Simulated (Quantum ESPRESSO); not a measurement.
# Si7Ge (alloy, x = 0.125, one random ordering in a cell of 16 atoms, cell built by hand): band edges, effective masses and transport, part 6 of 8

How do electrons and holes move in Si7Ge (alloy, x = 0.125, one random ordering in a cell of 16 atoms, cell built by hand)? Find the band edges, their curvature and the transport coefficients against doping.

Quantum ESPRESSO 7.5; DFT PBEsol, scalar-relativistic, plane waves, GBRV ultrasoft pseudopotentials.

So far, gap on the ground-state mesh (eV): step 2 (a first look on a coarse mesh) 0.485; step 3 (relaxation) 0.405. The relaxed cell has a = 7.718, c = 18.904 Å (conventional setting).

The structure was built from a prototype and need not be the compound's stable phase.

### 7. Locating the extrema

An extremum need not lie on a mesh point. Small steps around each candidate give slope and curvature, and a Newton step moves towards the true extremum.

File bands.in:

```
 &control
  verbosity = 'high'
    calculation='bands',
    prefix='x',
    outdir='./tmp',
    pseudo_dir='./pseudo',
 /
 &system
  nbnd = 64
    ibrav=0,
    nat=16,
    ntyp=2,
    ecutwfc=45.0,
    ecutrho=270.0,
    occupations='fixed',
 /
 &electrons
  diago_full_acc = .true.
  diago_thr_init = 1.0d-9
    conv_thr=1.0d-12,
    mixing_beta=0.7,
    electron_maxstep=100,
 /
ATOMIC_SPECIES
 Si     28.0850  Si.upf
 Ge     72.6300  Ge.upf
CELL_PARAMETERS angstrom
     3.858926212    2.227952254    6.301354678
    -3.858926212    2.227952254    6.301354678
     0.000000000   -4.455904008    6.301354855
ATOMIC_POSITIONS crystal
 Si     0.686162923   0.686162923   0.191538484
 Si     0.686145910   0.686145910   0.686145910
 Si     0.191538484   0.686162923   0.686162923
 Si     0.187553393   0.687329960   0.187553393
 Si     0.686162923   0.191538484   0.686162923
 Si     0.687329960   0.187553393   0.187553393
 Ge     0.187548514   0.187548514   0.187548514
 Si     0.187553393   0.187553393   0.687329960
 Ge     0.812451486   0.812451486   0.812451486
 Si     0.812446607   0.812446607   0.312670040
 Si     0.313837077   0.808461516   0.313837077
 Si     0.312670040   0.812446607   0.812446607
 Si     0.808461516   0.313837077   0.313837077
 Si     0.812446607   0.312670040   0.812446607
 Si     0.313837077   0.313837077   0.808461516
 Si     0.313854090   0.313854090   0.313854090
K_POINTS crystal
 19
   0.125000000  0.125000000  0.250000000 1
   0.163273443  0.086726557  0.250000000 1
   0.147097184  0.147097184  0.205805637 1
   0.187497836  0.187497836  0.312497838 1
   0.167688480  0.113561658  0.218749866 1
   0.136438342  0.082311520  0.281250134 1
   0.196256055  0.142129233  0.294192645 1
   0.107870767  0.053743945  0.205807355 1
   0.184817713  0.184817713  0.262942511 1
   0.096432425  0.096432425  0.174557221 1
   0.086726557  0.163273443  0.250000000 1
   0.102902816  0.102902816  0.294194363 1
   0.062502164  0.062502164  0.187502162 1
   0.082311520  0.136438342  0.281250134 1
   0.113561658  0.167688480  0.218749866 1
   0.053743945  0.107870767  0.205807355 1
   0.142129233  0.196256055  0.294192645 1
   0.065182287  0.065182287  0.237057489 1
   0.153567575  0.153567575  0.325442779 1
```

The run is started by

```sh
$ OMP_NUM_THREADS=1 mpirun -n 4 pw.x -nk 4 -in bands.in > bands.out
```

What it wrote:

```text
[banner, memory and clock lines left out]
Program PWSCF v.7.5

     Atomic positions and unit cell read from directory:
     ./tmp/x.save/

     Message from routine setup:
     using ibrav=0 with symmetry is DISCOURAGED, use correct ibrav instead

     G-vector sticks info

     bravais-lattice index     =            0
     lattice parameter (alat)  =      14.5842  a.u.
     unit-cell volume          =    2193.5832 (a.u.)^3
     number of atoms/cell      =           16
     number of atomic types    =            2
     number of electrons       =        84.00
     number of Kohn-Sham states=           64
     kinetic-energy cutoff     =      45.0000  Ry
     charge density cutoff     =     270.0000  Ry
     Exchange-correlation= SLA  PW   PSX  PSC
                           (   1   4  10   8   0   0   0)

     celldm(1)=  14.584249  celldm(2)=   0.000000  celldm(3)=   0.000000
     celldm(4)=   0.000000  celldm(5)=   0.000000  celldm(6)=   0.000000

     crystal axes: (cart. coord. in units of alat)
               a(1) = (   0.500013   0.288683   0.816486 )
               a(2) = (  -0.500013   0.288683   0.816486 )
               a(3) = (   0.000000  -0.577365   0.816486 )

     reciprocal axes: (cart. coord. in units 2 pi/alat)
               b(1) = (  0.999974  0.577335  0.408254 )
               b(2) = ( -0.999974  0.577335  0.408254 )
               b(3) = (  0.000000 -1.154671  0.408254 )

     PseudoPot. # 1 for Si read from file:
     ./pseudo/Si.upf
     Pseudo is Ultrasoft + core correction, Zval =  4.0
     Using radial grid of  899 points,  6 beta functions with:
                l(1) =   0
                l(2) =   0
                l(3) =   1
                l(4) =   1
                l(5) =   2
                l(6) =   2
     Q(r) pseudized with  8 coefficients,  rinner =    0.900   0.900   0.900
                                                       0.900   0.900

     PseudoPot. # 2 for Ge read from file:
     ./pseudo/Ge.upf
     Pseudo is Ultrasoft + core correction, Zval = 14.0
     Using radial grid of  873 points,  6 beta functions with:
                l(1) =   0
                l(2) =   0
                l(3) =   1
                l(4) =   1
                l(5) =   2
                l(6) =   2
     Q(r) pseudized with  8 coefficients,  rinner =    1.400   1.400   1.400
                                                       1.400   1.400

     atomic species   valence    mass     pseudopotential
     Si                4.00    28.08500     Si( 1.00)
     Ge               14.00    72.63000     Ge( 1.00)

     12 Sym. Ops., with inversion, found

   Cartesian axes

     site n.     atom                  positions (alat units)
         1        Si     tau(   1) = (  -0.0000000   0.2855790   1.2768733  )
         2        Si     tau(   2) = (  -0.0000000   0.0000000   1.6806856  )
         3        Si     tau(   3) = (  -0.2473186  -0.1427894   1.2768733  )
         4        Si     tau(   4) = (  -0.2498948   0.1442768   0.8674647  )
         5        Si     tau(   5) = (   0.2473186  -0.1427894   1.2768733  )
         6        Si     tau(   6) = (   0.2498948   0.1442768   0.8674647  )
         7        Ge     tau(   7) = (  -0.0000000   0.0000000   0.4593922  )
         8        Si     tau(   8) = (   0.0000000  -0.2885536   0.8674647  )
         9        Ge     tau(   9) = (  -0.0000000   0.0000001   1.9900657  )
        10        Si     tau(  10) = (  -0.0000000   0.2885537   1.5819932  )
        11        Si     tau(  11) = (  -0.2473186   0.1427895   1.1725846  )
        12        Si     tau(  12) = (  -0.2498948  -0.1442768   1.5819932  )
        13        Si     tau(  13) = (   0.2473186   0.1427895   1.1725846  )
        14        Si     tau(  14) = (   0.2498948  -0.1442768   1.5819932  )
        15        Si     tau(  15) = (  -0.0000000  -0.2855789   1.1725847  )
        16        Si     tau(  16) = (  -0.0000000   0.0000000   0.7687724  )

   Crystallographic axes

     site n.     atom                  positions (cryst. coord.)
         1        Si     tau(   1) = (  0.6861629  0.6861629  0.1915385  )
         2        Si     tau(   2) = (  0.6861459  0.6861459  0.6861459  )
[...]
7        Ge     tau(   7) = (  0.1875485  0.1875485  0.1875485  )
         8        Si     tau(   8) = (  0.1875534  0.1875534  0.6873300  )
         9        Ge     tau(   9) = (  0.8124515  0.8124515  0.8124515  )
        10        Si     tau(  10) = (  0.8124466  0.8124466  0.3126700  )
        11        Si     tau(  11) = (  0.3138371  0.8084615  0.3138371  )
        12        Si     tau(  12) = (  0.3126700  0.8124466  0.8124466  )
        13        Si     tau(  13) = (  0.8084615  0.3138371  0.3138371  )
        14        Si     tau(  14) = (  0.8124466  0.3126700  0.8124466  )
        15        Si     tau(  15) = (  0.3138371  0.3138371  0.8084615  )
        16        Si     tau(  16) = (  0.3138541  0.3138541  0.3138541  )

     number of k points=    19
                       cart. coord. in units 2pi/alat
        k(    1) = (   0.0000000  -0.1443338   0.2041268), wk =   0.1052632
        k(    2) = (   0.0765449  -0.1443338   0.2041268), wk =   0.1052632
        k(    3) = (   0.0000000  -0.0677889   0.2041268), wk =   0.1052632
        k(    4) = (  -0.0000000  -0.1443338   0.2806717), wk =   0.1052632
        k(    5) = (   0.0541254  -0.0902084   0.2041268), wk =   0.1052632
        k(    6) = (   0.0541254  -0.1984592   0.2041268), wk =   0.1052632
        [...]

                       cryst. coord.
        k(    1) = (   0.1250000   0.1250000   0.2500000), wk =   0.1052632
        k(    2) = (   0.1632734   0.0867266   0.2500000), wk =   0.1052632
        k(    3) = (   0.1470972   0.1470972   0.2058056), wk =   0.1052632
        k(    4) = (   0.1874978   0.1874978   0.3124978), wk =   0.1052632
        k(    5) = (   0.1676885   0.1135617   0.2187499), wk =   0.1052632
        k(    6) = (   0.1364383   0.0823115   0.2812501), wk =   0.1052632
        [...]

     Dense  grid:   164193 G-vectors     FFT dimensions: (  80,  80,  80)

     Smooth grid:    89385 G-vectors     FFT dimensions: (  64,  64,  64)

     Dynamical RAM for                 wfc:      10.92 MB

     Dynamical RAM for     wfc (w. buffer):      10.92 MB

     Dynamical RAM for           str. fact:       5.01 MB

     Dynamical RAM for           local pot:       0.00 MB

     Dynamical RAM for          nlocal pot:      49.14 MB

     Dynamical RAM for                qrad:       2.64 MB

     Dynamical RAM for          rho,v,vnew:      19.23 MB

     Dynamical RAM for           G-vectors:      10.08 MB

     Dynamical RAM for          h,s,v(r/c):       0.75 MB

     Dynamical RAM for          <psi|beta>:       0.28 MB

     Dynamical RAM for                 psi:      21.84 MB

     Dynamical RAM for                hpsi:      21.84 MB

     Dynamical RAM for                spsi:      21.84 MB

     Dynamical RAM for      wfcinit/wfcrot:      21.93 MB

     Dynamical RAM for           addusdens:     127.15 MB

     The potential is recalculated from file :
     ./tmp/x.save/charge-density

     Starting wfcs are   74 randomized atomic wfcs

     Band Structure Calculation
     Davidson diagonalization with overlap

     Computing kpt #:     1  of     5 on this pool

     Computing kpt #:     2  of     5 on this pool

     Computing kpt #:     3  of     5 on this pool

     Computing kpt #:     4  of     5 on this pool

     Computing kpt #:     5  of     5 on this pool

     ethr =  1.00E-09,  avg # of iterations = 20.4

     End of band structure calculation

          k = 0.0000-0.1443 0.2041 ( 11181 PWs)   bands (ev):

   -17.6985 -17.6982 -17.6982 -17.6979 -17.6977 -17.6977 -17.6722 -17.6722
   -17.6718 -17.6718  -5.5166  -3.7181  -3.5924  -3.2591  -3.0761  -2.4859
    -2.2900  -1.5664  -1.3790  -0.6925  -0.5068  -0.4883  -0.4009  -0.0971
    -0.0512   2.8732   3.3903   3.3931   3.4611   3.5024   3.6668   4.2234
     4.2998   4.8992   4.9515   4.9650   5.0536   5.0970   5.1298   5.3550
     5.9253   6.4007   7.1325   7.2774   7.3776   7.6317   7.8020   8.1572
     8.1915   8.2820   8.5343   8.6940   9.1216   9.1797   9.2311   9.5600
     9.6200   9.6951   9.7441  10.1203  10.1591  10.2692  10.4445  10.5631

          k = 0.0765-0.1443 0.2041 ( 11195 PWs)   bands (ev):

   -17.6985 -17.6982 -17.6982 -17.6979 -17.6977 -17.6977 -17.6722 -17.6722
   -17.6718 -17.6718  -5.5040  -3.7123  -3.5820  -3.2823  -3.1119  -2.6778
    -2.0889  -1.5534  -1.3823  -0.8243  -0.5539  -0.4248  -0.1721  -0.0883
    -0.0350   2.8839   3.2432   3.3406   3.5383   3.5833   3.6042   4.1814
     4.2510   4.7583   4.7764   4.9839   5.0214   5.1825   5.2153   5.3427
     5.9013   6.2777   7.0869   7.3085   7.5764   7.6525   7.8637   8.2049
     8.2559   8.3323   8.5393   8.6936   8.8930   9.3155   9.4740   9.6148
     9.6622   9.7252   9.7621  10.1297  10.1654  10.2586  10.4459  10.5462

          k = 0.0000-0.0678 0.2041 ( 11193 PWs)   bands (ev):

[...]
k =-0.0000-0.1443 0.2807 ( 11199 PWs)   bands (ev):

[...]
[... levels at further points cut ...]
          k =-0.0000-0.1985 0.2583 ( 11195 PWs)   bands (ev):

   -17.6985 -17.6983 -17.6982 -17.6979 -17.6978 -17.6977 -17.6722 -17.6722
   -17.6718 -17.6718  -5.4236  -3.8612  -3.7076  -3.2139  -2.9831  -2.6914
    -2.5155  -1.6418  -1.2659  -0.6031  -0.4418  -0.2701  -0.1158   0.1845
     0.2772   2.5846   3.2797   3.2897   3.4621   3.5094   3.7423   3.8045
     3.8616   4.7542   4.7785   4.7872   4.8421   4.9483   5.0028   5.0678
     5.6187   6.3500   7.2545   7.4934   7.6068   7.9634   8.1395   8.3712
     8.4437   8.7954   8.8411   8.9601   9.2226   9.2264   9.3837   9.5154
     9.5837   9.6822   9.7481  10.3278  10.3560  10.7208  10.9646  11.0288

     XML data file, pseudopotentials, collected wavefunctions
```

The job ended after 56 s (4 MPI ranks of Arm Neoverse V2, shared host; peak memory 0.22 GiB).

### 8. Search between mesh points

Edit bands.in of step 7 so:

```diff
@@ -49,20 +49,20 @@
  19
-   0.125000000  0.125000000  0.250000000 1
-   0.163273443  0.086726557  0.250000000 1
-   0.147097184  0.147097184  0.205805637 1
-   0.187497836  0.187497836  0.312497838 1
-   0.167688480  0.113561658  0.218749866 1
-   0.136438342  0.082311520  0.281250134 1
-   0.196256055  0.142129233  0.294192645 1
-   0.107870767  0.053743945  0.205807355 1
-   0.184817713  0.184817713  0.262942511 1
-   0.096432425  0.096432425  0.174557221 1
-   0.086726557  0.163273443  0.250000000 1
-   0.102902816  0.102902816  0.294194363 1
-   0.062502164  0.062502164  0.187502162 1
-   0.082311520  0.136438342  0.281250134 1
-   0.113561658  0.167688480  0.218749866 1
-   0.053743945  0.107870767  0.205807355 1
-   0.142129233  0.196256055  0.294192645 1
-   0.065182287  0.065182287  0.237057489 1
-   0.153567575  0.153567575  0.325442779 1
+   0.067305055  0.067305055  0.135183383 1
+   0.080062870  0.054547241  0.135183383 1
+   0.074670783  0.074670783  0.120451928 1
+   0.088137667  0.088137667  0.156015995 1
+   0.081534549  0.063492275  0.124766671 1
+   0.071117836  0.053075562  0.145600094 1
+   0.091057074  0.073014800  0.149914264 1
+   0.061595311  0.043553037  0.120452501 1
+   0.087244293  0.087244293  0.139497553 1
+   0.057782530  0.057782530  0.110035790 1
+   0.054547241  0.080062870  0.135183383 1
+   0.059939327  0.059939327  0.149914837 1
+   0.046472443  0.046472443  0.114350770 1
+   0.053075562  0.071117836  0.145600094 1
+   0.063492275  0.081534549  0.124766671 1
+   0.043553037  0.061595311  0.120452501 1
+   0.073014800  0.091057074  0.149914264 1
+   0.047365818  0.047365818  0.130869212 1
+   0.076827580  0.076827580  0.160330976 1
```

What it wrote:

```text
[banner, memory and clock lines left out]
Program PWSCF v.7.5

     Atomic positions and unit cell read from directory:
     ./tmp/x.save/

     Message from routine setup:
     using ibrav=0 with symmetry is DISCOURAGED, use correct ibrav instead

     G-vector sticks info

     bravais-lattice index     =            0
     lattice parameter (alat)  =      14.5842  a.u.
     unit-cell volume          =    2193.5832 (a.u.)^3
     number of atoms/cell      =           16
     number of atomic types    =            2
     number of electrons       =        84.00
[...]
k = 0.0255-0.0784 0.1101 ( 11183 PWs)   bands (ev):

[...]
k =-0.0000-0.0529 0.1101 ( 11171 PWs)   bands (ev):

[...]
k = 0.0000-0.0784 0.1357 ( 11190 PWs)   bands (ev):

[...]
[... levels at further points cut ...]
          k =-0.0000-0.0964 0.1282 ( 11193 PWs)   bands (ev):

[...]
7.9138   8.0112   8.1938   8.3206   9.0376   9.0900   9.1256   9.6473
     9.6731   9.7393   9.7775   9.8621   9.8956   9.9452  10.0162  10.1844

     XML data file, pseudopotentials, collected wavefunctions
```

Wall time 52 s (4 MPI ranks); peak memory 0.22 GiB; 3.5 min of CPU time.

(Continued in part 7 of 8.)

[Launcher and loader lines and one remark on files are left out of these logs.]

[Logs are printed without paths, hosts, clocks, repeated set-up lines and the standing remarks that a program may print on its own settings, such as how far it seeks lower states.]

[Hosts, paths, dates, database ids (printed as entryN), source tags and the programs' standing remarks are cut or masked in the printed files.]
